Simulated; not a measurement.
# Calculated records

### Gap series from V(110) / 4.0 Å vacuum / V(110)

The cell holds 24 atoms: 24 V. Cell: a = 2.621 Å, b = 2.621 Å, c = 65.074 Å, α = 90.0°, β = 90.0°, γ = 109.5°. It derives from V. Regions: left lead, 12 atoms (12 V); right lead, 12 atoms (12 V). Vacuum lies along c.

```yaml
method: plane-wave DFT, PBE, PAW files; density and current solved under bias between two reservoirs (Landauer), atoms on ideal sites; PAW set soft_1 (and 2 further levels or steps)
program: unnamed code
settings_of_one_run: cutoff 420 eV, 8×8×1 k-mesh, Fermi-Dirac occupations, smearing width 0.1 eV, left face V(110), right face V(110), gap 4 A, plane to plane, PAW set soft 1
cost: 2 runs, 45 min in all on 4 threads of Arm Neoverse V2, shared host (the runs of this entry)
notes: This run has no spin polarisation, although V can carry a moment. The program’s warnings: xc potential rough in thin density. That is far under a work function; overlap of the surface potentials can’t be assumed to explain it, and resonant states of the two faces may carry the current. On every other k-point the current at 4 Å differs by up to 6.7 % (at 0.4 V), a sign, though no proof, that the mesh serves.
i_v_at_0p4_v_gap_4_a: 0.2646 G0 per cell
i_v_at_0p4_v_gap_5p5_a: 0.08288 G0 per cell
decay_constant_beta_between_the_two_widest_gaps: 0.774 Å⁻¹
apparent_barrier_2beta_2_8m_from_the_widest_gaps: 0.570 eV
```

Between the two widest gaps the current (at 0.4 V) falls by a factor of 2.2 per ångström (β = 0.77 Å⁻¹), an apparent barrier of 0.57 eV. The gaps are counted from plane to plane of nuclei.

[Logs are printed without paths, hosts, clocks, repeated set-up lines and the standing remarks that a program may print on its own settings, such as how far it seeks lower states.]

[Hosts, paths, dates, database ids (printed as entryN), source tags and the programs' standing remarks are cut or masked in the printed files.]
